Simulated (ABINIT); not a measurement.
# Beyond one shot: PbO (P4/nmm), part 2 of 3

Aim: iterate the self-energy on PbO (P4/nmm) and follow the gap from cycle to cycle.

ABINIT 10.8.3; PBE and many-body steps on it, plane waves. Known limits of the many-body steps: not at the basis limit; no spin-orbit coupling; coarse k mesh.

So far. Step 5 (evGW0, cycle 1): Against G0W0 in ABINIT (4×4×2 mesh, 124 bands, screening to 130.6 eV, Godby-Needs plasmon pole), the gap moves by +0.006 eV. This first cycle still uses the starting levels; it takes the full correction, at all points of the mesh, and its linearised value is 1.248 eV. Step 6 (evGW0, cycle 2): Against the cycle before, the gap moves by +0.032 eV.

The database entry behind the starting cell differs from later determinations by our own check (c about 1 % long), so it need not match the best structure at ambient conditions.

## Step 7: evGW0, cycle 3

Level of this step: evGW0 on PBE, plane waves, norm-conserving pseudopotentials (ABINIT).

Contents of run.abi:

```
acell 3*1.0 Angstrom
rprim 
  3.974800000000 0.000000000000 0.000000000000
  0.000000000000 3.974800000000 0.000000000000
  0.000000000000 0.000000000000 5.022700000000
ntypat 2
znucl 82 8
natom 4
typat 1 1 2 2
xred 
  0.000000000000 0.500000000000 0.238514000000
  0.500000000000 0.000000000000 0.761486000000
  0.000000000000 0.000000000000 0.000000000000
  0.500000000000 0.500000000000 0.000000000000
pp_dirpath "pseudos"
pseudos "Pb.upf, O.upf"
ecut 42
ngkpt 4 4 2
nshiftk 1
shiftk 0 0 0
kptopt 1
chksymbreak 0
istwfk *1
occopt 1
irdwfk 1
optdriver 4
nband 124
gwcalctyp 10
ecutsigx 42
symsigma 1
nkptgw 12
kptgw 
  0.0000000000 0.0000000000 0.0000000000
  0.2500000000 0.0000000000 0.0000000000
  0.5000000000 0.0000000000 0.0000000000
  0.2500000000 0.2500000000 0.0000000000
  0.5000000000 0.2500000000 0.0000000000
  0.5000000000 0.5000000000 0.0000000000
  0.0000000000 0.0000000000 0.5000000000
  0.2500000000 0.0000000000 0.5000000000
  0.5000000000 0.0000000000 0.5000000000
  0.2500000000 0.2500000000 0.5000000000
  0.5000000000 0.2500000000 0.5000000000
  0.5000000000 0.5000000000 0.5000000000
bdgw 
  21 32
  21 32
  21 32
  21 32
  21 32
  21 32
  21 32
  21 32
  21 32
  21 32
  21 32
  21 32
ecuteps 4.8
irdscr 1
ppmodel 1
irdqps 1
indata_prefix "in"
outdata_prefix "out"
tmpdata_prefix "tmp"
```

Run with:

```console
$ OMP_NUM_THREADS=1 mpirun -n 8 abinit run.abi > log
```

The log of the run:

```text
.Version 10.8.3 of ABINIT. v10.8.2 released Aug 2026.

 Symmetries : space group P4/n m m (#129); Bravais tP (primitive tetrag.)
[... echo of the input left out ...]
== DATASET  1 ==================================================================
-   mpi_nproc: 8, omp_nthreads: 1 (-1 if OMP is not activated)

--- !DatasetInfo
iteration_state: {dtset: 1, }
dimensions: {natom: 4, nkpt: 12, mband: 124, nsppol: 1, nspinor: 1, nspden: 1, mpw: 7000, }
cutoff_energies: {ecut:  42.0, pawecutdg:  -1.0, }
[...]
.  kptgw no:  3; Maximum DeltaE = (  -0.011   0.001) for band index: 11
[...]
.  kptgw no: 11; Maximum DeltaE = (  -0.003   0.001) for band index:  1
.  kptgw no: 12; Maximum DeltaE = (  -0.000   0.000) for band index:  1

== END DATASET(S) ==============================================================
================================================================================

 -outvars: echo values of variables after computation  --------
           etotal      0.0000000000E+00
            nband         124
             nkpt          12
          spgroup         129
 [... the other variables as echoed above ...]

 Calculation completed.
```

Elapsed: 2.9 min, on 8 MPI ranks of Intel Xeon 6975P-C (Granite Rapids), shared host; peak memory 4.8 GiB.

This step gave:

```yaml
quasiparticle_gap_on_the_mesh: 1.277 eV
gap_of_the_density_functional_on_the_mesh: 1.175 eV
k_of_the_valence_top: 0, 0, 0
k_of_the_conduction_bottom: 0.5, 0.5, 0
least_direct_quasiparticle_gap_on_the_computed_points: 2.137 eV
```

Against the cycle before, the gap moves by −0.009 eV.

## Step 8: Screening, 4×4×2 mesh, 124 bands, screening to 130.6 eV

This step: RPA screening on PBE, plane waves, norm-conserving pseudopotentials.

Contents of run.abi:

```
acell 3*1.0 Angstrom
rprim 
  3.974800000000 0.000000000000 0.000000000000
  0.000000000000 3.974800000000 0.000000000000
  0.000000000000 0.000000000000 5.022700000000
ntypat 2
znucl 82 8
natom 4
typat 1 1 2 2
xred 
  0.000000000000 0.500000000000 0.238514000000
  0.500000000000 0.000000000000 0.761486000000
  0.000000000000 0.000000000000 0.000000000000
  0.500000000000 0.500000000000 0.000000000000
pp_dirpath "pseudos"
pseudos "Pb.upf, O.upf"
ecut 42
ngkpt 4 4 2
nshiftk 1
shiftk 0 0 0
kptopt 1
chksymbreak 0
istwfk *1
occopt 1
irdwfk 1
optdriver 3
nband 124
ecuteps 4.8
inclvkb 2
awtr 1
symchi 1
gwcalctyp 10
mbpt_sciss 0.617 eV
nqptdm 1
qptdm 
  0 0 0
indata_prefix "in"
outdata_prefix "out"
tmpdata_prefix "tmp"
```

The log of the run:

```text
.Version 10.8.3 of ABINIT. v10.8.2 released Aug 2026.

 Symmetries : space group P4/n m m (#129); Bravais tP (primitive tetrag.)
[... echo of the input left out ...]
== DATASET  1 ==================================================================
-   mpi_nproc: 8, omp_nthreads: 1 (-1 if OMP is not activated)

--- !DatasetInfo
iteration_state: {dtset: 1, }
dimensions: {natom: 4, nkpt: 12, mband: 124, nsppol: 1, nspinor: 1, nspden: 1, mpw: 7000, }
cutoff_energies: {ecut:  42.0, pawecutdg:  -1.0, }
electrons: {nelect:   5.60000000E+01, charge:   0.00000000E+00, occopt:   1.00000000E+00, tsmear:   1.00000000E-02, }

 SCREENING: Calculation of the susceptibility and dielectric matrices

 Based on a program developped by R.W. Godby, V. Olevano, G. Onida, and L. Reining.
 Incorporated in ABINIT by V. Olevano, G.-M. Rignanese, and M. Torrent.
.Using double precision arithmetic ; gwpc =  8

[... cell and pseudopotentials left out ...]
--------------------------------------------------------------------------------

 ==== K-mesh for the wavefunctions ====
 Number of points in the irreducible wedge :    12
[... list of points left out ...]
 Together with 16 symmetry operations and time-reversal symmetry
 yields    32 points in the full Brillouin Zone.

 ==== Q-mesh for the screening function ====
 Number of points in the irreducible wedge :    12
[... list of points left out ...]
 Together with 16 symmetry operations and time-reversal symmetry
 yields    32 points in the full Brillouin Zone.

 setmesh: FFT mesh size selected  =    30x   30x   40
          total number of points  =        36000

 vcoul_init : cutoff-mode = AUXILIARY_FUNCTION
 q-points for optical limit:   1
     1)      0.000010    0.000020    0.000030

 Dielectric matrix will be calculated only for some
 selected q points provided by the user through the input variables
 nqptdm and qptdm

- screening: taking advantage of time-reversal symmetry
- Maximum band index for partially occupied states nbvw = 28
- Remaining bands to be divided among processors   nbcw = 96
- Number of bands treated by each node ~12

 rdqps: reading QP wavefunctions of the previous step
        looking for file in_QPS
 file not found, 1st iteration initialized with KS eigenelements

 screening : performing a first self-consistency
 update of the energies in W by a scissor operator
 applying a scissor operator of [eV] :   0.617

 Number of electrons calculated from density =   56.0000; Expected =   56.0000
 average of density, n =  0.104574
 r_s =    1.3167
 omega_plasma =   31.1937 [eV]

 calculating chi0 at frequencies [eV] :
  1    0.000000E+00    0.000000E+00
  2    0.000000E+00    3.119374E+01

--------------------------------------------------------------------------------
  q-point number  1        q = ( 0.000000, 0.000000, 0.000000) [r.l.u.]
--------------------------------------------------------------------------------
[... chi0 elements left out ...]
 For q-point:  0.000010 0.000020 0.000030
  dielectric constant =   5.8108
  dielectric constant without local fields =   6.5713

  Average fulfillment of the sum rule on Im[epsilon] for q-point    1 :     61.06  [%]
[... wings left out ...]
== END DATASET(S) ==============================================================
================================================================================

 -outvars: echo values of variables after computation  --------
           etotal      0.0000000000E+00
            nband         124
             nkpt          12
          spgroup         129
 [... the other variables as echoed above ...]

 Calculation completed.
```

Wall time 28 s (8 MPI ranks); peak memory 3.5 GiB; 3.7 min of CPU time.

This step gave:

```yaml
eps_infinity_with_local_fields_on_this_mesh_along_the_program_s_q_direction: 5.811
the_same_without_local_fields: 6.571
plasma_frequency: 31.19 eV
plane_waves_in_the_screening_matrix: 277
```

This screening uses the functional's bands under a rigid shift, the mean opening of the cycle before.

## Step 9: Screening, 4×4×2 mesh, 124 bands, screening to 130.6 eV

This step: RPA screening on PBE from quasiparticle energies, plane waves, norm-conserving pseudopotentials.

run.abi: that of step 8 with these lines changed.

```diff
@@ -31,7 +31,17 @@
 symchi 1
+irdqps 1
 gwcalctyp 10
-mbpt_sciss 0.617 eV
-nqptdm 1
+nqptdm 11
 qptdm 
-  0 0 0
+  0.2500000000 0.0000000000 0.0000000000
+  0.5000000000 0.0000000000 0.0000000000
+  0.2500000000 0.2500000000 0.0000000000
+  0.5000000000 0.2500000000 0.0000000000
+  0.5000000000 0.5000000000 0.0000000000
+  0.0000000000 0.0000000000 0.5000000000
+  0.2500000000 0.0000000000 0.5000000000
+  0.5000000000 0.0000000000 0.5000000000
+  0.2500000000 0.2500000000 0.5000000000
+  0.5000000000 0.2500000000 0.5000000000
+  0.5000000000 0.5000000000 0.5000000000
 indata_prefix "in"
```

Contents of mrgscr.stdin:

```
2
merged
q0_SCR
out_SCR
1
```

Run with:

```console
$ OMP_NUM_THREADS=1 mpirun -n 8 abinit run.abi > log; mrgscr < mrgscr.stdin
```

The log of the run:

```text
.Version 10.8.3 of ABINIT. v10.8.2 released Aug 2026.

 Symmetries : space group P4/n m m (#129); Bravais tP (primitive tetrag.)
[... echo of the input left out ...]
== DATASET  1 ==================================================================
-   mpi_nproc: 8, omp_nthreads: 1 (-1 if OMP is not activated)

--- !DatasetInfo
iteration_state: {dtset: 1, }
dimensions: {natom: 4, nkpt: 12, mband: 124, nsppol: 1, nspinor: 1, nspden: 1, mpw: 7000, }
cutoff_energies: {ecut:  42.0, pawecutdg:  -1.0, }
[...]
q-point number  1        q = ( 0.250000, 0.000000, 0.000000) [r.l.u.]
--------------------------------------------------------------------------------
[... chi0 elements left out ...]
  Average fulfillment of the sum rule on Im[epsilon] for q-point    2 :     75.74  [%]

--------------------------------------------------------------------------------
  q-point number  2        q = ( 0.500000, 0.000000, 0.000000) [r.l.u.]
--------------------------------------------------------------------------------
[... chi0 elements left out ...]
  Average fulfillment of the sum rule on Im[epsilon] for q-point    3 :     68.78  [%]

 [... 9 further q-points ...]
```

The job ended after 70 s (8 MPI ranks; peak memory 3.1 GiB; 9.3 min of CPU time).

Numbers from this step:

```
plasma frequency                    : 31.19 eV
plane waves in the screening matrix : 277
```

This screening reads the quasiparticle levels of the cycle before.

## Step 10: evGW, cycle 1

This step: evGW on PBE, plane waves, norm-conserving pseudopotentials.

run.abi: that of step 9 with these lines changed.

```diff
@@ -25,12 +25,10 @@
 irdwfk 1
-optdriver 3
+optdriver 4
 nband 124
-ecuteps 4.8
-inclvkb 2
-awtr 1
-symchi 1
-irdqps 1
 gwcalctyp 10
-nqptdm 11
-qptdm 
+ecutsigx 42
+symsigma 1
+nkptgw 12
+kptgw 
+  0.0000000000 0.0000000000 0.0000000000
   0.2500000000 0.0000000000 0.0000000000
@@ -46,2 +44,19 @@
   0.5000000000 0.5000000000 0.5000000000
+bdgw 
+  21 32
+  21 32
+  21 32
+  21 32
+  21 32
+  21 32
+  21 32
+  21 32
+  21 32
+  21 32
+  21 32
+  21 32
+ecuteps 4.8
+irdscr 1
+ppmodel 1
+irdqps 1
 indata_prefix "in"
```

Run with:

```console
$ OMP_NUM_THREADS=1 mpirun -n 8 abinit run.abi > log
```

The log of the run:

```text
.Version 10.8.3 of ABINIT. v10.8.2 released Aug 2026.

 Symmetries : space group P4/n m m (#129); Bravais tP (primitive tetrag.)
[... echo of the input left out ...]
== DATASET  1 ==================================================================
-   mpi_nproc: 8, omp_nthreads: 1 (-1 if OMP is not activated)

--- !DatasetInfo
iteration_state: {dtset: 1, }
dimensions: {natom: 4, nkpt: 12, mband: 124, nsppol: 1, nspinor: 1, nspden: 1, mpw: 7000, }
cutoff_energies: {ecut:  42.0, pawecutdg:  -1.0, }
[...]
.  kptgw no:  3; Maximum DeltaE = (  -0.085   0.000) for band index:  1
[...]
.  kptgw no: 11; Maximum DeltaE = (  -0.087  -0.000) for band index:  1
.  kptgw no: 12; Maximum DeltaE = (  -0.085  -0.000) for band index:  1

== END DATASET(S) ==============================================================
================================================================================

 -outvars: echo values of variables after computation  --------
           etotal      0.0000000000E+00
            nband         124
             nkpt          12
          spgroup         129
 [... the other variables as echoed above ...]

 Calculation completed.
```

Run time: 3.7 min. Hardware: 8 MPI ranks; peak memory 5 GiB; 30 min of CPU time.

Numbers from this step:

```
quasiparticle gap on the mesh                         : 1.407 eV
gap of the density functional on the mesh             : 1.175 eV
k of the valence top                                  : 0, 0, 0
k of the conduction bottom                            : 0.5, 0.5, 0
least direct quasiparticle gap on the computed points : 2.305 eV
```

Against G0W0 in ABINIT (4×4×2 mesh, 124 bands, screening to 130.6 eV, Godby-Needs plasmon pole), the gap moves by +0.159 eV.

## Step 11: Screening, 4×4×2 mesh, 124 bands, screening to 130.6 eV

This step: RPA screening on PBE, plane waves, norm-conserving pseudopotentials.

Contents of run.abi:

```
acell 3*1.0 Angstrom
rprim 
  3.974800000000 0.000000000000 0.000000000000
  0.000000000000 3.974800000000 0.000000000000
  0.000000000000 0.000000000000 5.022700000000
ntypat 2
znucl 82 8
natom 4
typat 1 1 2 2
xred 
  0.000000000000 0.500000000000 0.238514000000
  0.500000000000 0.000000000000 0.761486000000
  0.000000000000 0.000000000000 0.000000000000
  0.500000000000 0.500000000000 0.000000000000
pp_dirpath "pseudos"
pseudos "Pb.upf, O.upf"
ecut 42
ngkpt 4 4 2
nshiftk 1
shiftk 0 0 0
kptopt 1
chksymbreak 0
istwfk *1
occopt 1
irdwfk 1
optdriver 3
nband 124
ecuteps 4.8
inclvkb 2
awtr 1
symchi 1
gwcalctyp 10
mbpt_sciss 0.766 eV
nqptdm 1
qptdm 
  0 0 0
indata_prefix "in"
outdata_prefix "out"
tmpdata_prefix "tmp"
```

The log of the run:

```text
.Version 10.8.3 of ABINIT. v10.8.2 released Aug 2026.

 Symmetries : space group P4/n m m (#129); Bravais tP (primitive tetrag.)
[... echo of the input left out ...]
== DATASET  1 ==================================================================
-   mpi_nproc: 8, omp_nthreads: 1 (-1 if OMP is not activated)

--- !DatasetInfo
iteration_state: {dtset: 1, }
dimensions: {natom: 4, nkpt: 12, mband: 124, nsppol: 1, nspinor: 1, nspden: 1, mpw: 7000, }
cutoff_energies: {ecut:  42.0, pawecutdg:  -1.0, }
[...]
[... chi0 elements left out ...]
 For q-point:  0.000010 0.000020 0.000030
  dielectric constant =   5.6916
  dielectric constant without local fields =   6.4291

  Average fulfillment of the sum rule on Im[epsilon] for q-point    1 :     61.31  [%]
[... wings left out ...]
== END DATASET(S) ==============================================================
================================================================================

 -outvars: echo values of variables after computation  --------
           etotal      0.0000000000E+00
            nband         124
             nkpt          12
          spgroup         129
 [... the other variables as echoed above ...]

 Calculation completed.
```

Elapsed: 34 s, on 8 MPI ranks; peak memory 3.4 GiB; 4.5 min of CPU time.

Numbers from this step:

* ε∞ with local fields, on this mesh, along the program's q direction: 5.692
* the same without local fields: 6.429
* plasma frequency: 31.19 eV
* plane waves in the screening matrix: 277

This screening uses the functional's bands under a rigid shift, the mean opening of the cycle before.

## Step 12: Screening, 4×4×2 mesh, 124 bands, screening to 130.6 eV

This step: RPA screening on PBE from quasiparticle energies, plane waves, norm-conserving pseudopotentials.

run.abi: that of step 11 with these lines changed.

```diff
@@ -31,7 +31,17 @@
 symchi 1
+irdqps 1
 gwcalctyp 10
-mbpt_sciss 0.766 eV
-nqptdm 1
+nqptdm 11
 qptdm 
-  0 0 0
+  0.2500000000 0.0000000000 0.0000000000
+  0.5000000000 0.0000000000 0.0000000000
+  0.2500000000 0.2500000000 0.0000000000
+  0.5000000000 0.2500000000 0.0000000000
+  0.5000000000 0.5000000000 0.0000000000
+  0.0000000000 0.0000000000 0.5000000000
+  0.2500000000 0.0000000000 0.5000000000
+  0.5000000000 0.0000000000 0.5000000000
+  0.2500000000 0.2500000000 0.5000000000
+  0.5000000000 0.2500000000 0.5000000000
+  0.5000000000 0.5000000000 0.5000000000
 indata_prefix "in"
```

mrgscr.stdin is that of step 9.

Run with:

```console
$ OMP_NUM_THREADS=1 mpirun -n 8 abinit run.abi > log; mrgscr < mrgscr.stdin
```

The log of the run:

```text
.Version 10.8.3 of ABINIT. v10.8.2 released Aug 2026.

 Symmetries : space group P4/n m m (#129); Bravais tP (primitive tetrag.)
[... echo of the input left out ...]
== DATASET  1 ==================================================================
-   mpi_nproc: 8, omp_nthreads: 1 (-1 if OMP is not activated)

--- !DatasetInfo
iteration_state: {dtset: 1, }
dimensions: {natom: 4, nkpt: 12, mband: 124, nsppol: 1, nspinor: 1, nspden: 1, mpw: 7000, }
cutoff_energies: {ecut:  42.0, pawecutdg:  -1.0, }
[...]
q-point number  1        q = ( 0.250000, 0.000000, 0.000000) [r.l.u.]
--------------------------------------------------------------------------------
[... chi0 elements left out ...]
  Average fulfillment of the sum rule on Im[epsilon] for q-point    2 :     76.06  [%]

--------------------------------------------------------------------------------
  q-point number  2        q = ( 0.500000, 0.000000, 0.000000) [r.l.u.]
--------------------------------------------------------------------------------
[... chi0 elements left out ...]
  Average fulfillment of the sum rule on Im[epsilon] for q-point    3 :     68.97  [%]

 [... 9 further q-points ...]
```

The job ended after 65 s (8 MPI ranks; peak memory 3.1 GiB).

This step gave:

* plasma frequency: 31.19 eV
* plane waves in the screening matrix: 277

This screening reads the quasiparticle levels of the cycle before.

## Step 13: evGW, cycle 2

This step: evGW on PBE, plane waves, norm-conserving pseudopotentials.

run.abi: that of step 12 with these lines changed.

```diff
@@ -25,12 +25,10 @@
 irdwfk 1
-optdriver 3
+optdriver 4
 nband 124
-ecuteps 4.8
-inclvkb 2
-awtr 1
-symchi 1
-irdqps 1
 gwcalctyp 10
-nqptdm 11
-qptdm 
+ecutsigx 42
+symsigma 1
+nkptgw 12
+kptgw 
+  0.0000000000 0.0000000000 0.0000000000
   0.2500000000 0.0000000000 0.0000000000
@@ -46,2 +44,19 @@
   0.5000000000 0.5000000000 0.5000000000
+bdgw 
+  21 32
+  21 32
+  21 32
+  21 32
+  21 32
+  21 32
+  21 32
+  21 32
+  21 32
+  21 32
+  21 32
+  21 32
+ecuteps 4.8
+irdscr 1
+ppmodel 1
+irdqps 1
 indata_prefix "in"
```

Run with:

```console
$ OMP_NUM_THREADS=1 mpirun -n 8 abinit run.abi > log
```

The log of the run:

```text
.Version 10.8.3 of ABINIT. v10.8.2 released Aug 2026.

 Symmetries : space group P4/n m m (#129); Bravais tP (primitive tetrag.)
[... echo of the input left out ...]
== DATASET  1 ==================================================================
-   mpi_nproc: 8, omp_nthreads: 1 (-1 if OMP is not activated)

--- !DatasetInfo
iteration_state: {dtset: 1, }
dimensions: {natom: 4, nkpt: 12, mband: 124, nsppol: 1, nspinor: 1, nspden: 1, mpw: 7000, }
cutoff_energies: {ecut:  42.0, pawecutdg:  -1.0, }
[...]
.  kptgw no:  3; Maximum DeltaE = (  -0.010   0.000) for band index:  1
[...]
.  kptgw no: 11; Maximum DeltaE = (  -0.010  -0.000) for band index:  3
.  kptgw no: 12; Maximum DeltaE = (  -0.010  -0.000) for band index:  3

== END DATASET(S) ==============================================================
================================================================================

 -outvars: echo values of variables after computation  --------
           etotal      0.0000000000E+00
            nband         124
             nkpt          12
          spgroup         129
 [... the other variables as echoed above ...]

 Calculation completed.
```

Wall time 4 min (8 MPI ranks); peak memory 5 GiB; 32 min of CPU time.

This step gave:

```yaml
quasiparticle_gap_on_the_mesh: 1.423 eV
gap_of_the_density_functional_on_the_mesh: 1.175 eV
k_of_the_valence_top: 0, 0, 0
k_of_the_conduction_bottom: 0.5, 0.5, 0
least_direct_quasiparticle_gap_on_the_computed_points: 2.323 eV
```

Against the cycle before, the gap moves by +0.016 eV.

(Continued in part 3 of 3.)

[Paths, hosts, dates, memory and timing lines, banners, echoed tables and standing remarks are left out of the program output.]

[Logs are printed without paths, hosts, clocks, repeated set-up lines and the standing remarks that a program may print on its own settings, such as how far it seeks lower states.]

[Runs of the session that timed out or met a known fault of the program may be left out.]

[Hosts, paths, dates, database ids (printed as entryN), source tags and the programs' standing remarks are cut or masked in the printed files.]

[G0W0 gaps are taken among the corrected bands and points alone; a level outside them can change the order at an edge.]

[Where the unnamed code stands beside ABINIT at settings called matched, ABINIT's density can come from a denser mesh and the files from another edition; pairs whose starting gaps differed by over 0.03 eV were left out, so agreement reads better than it is.]
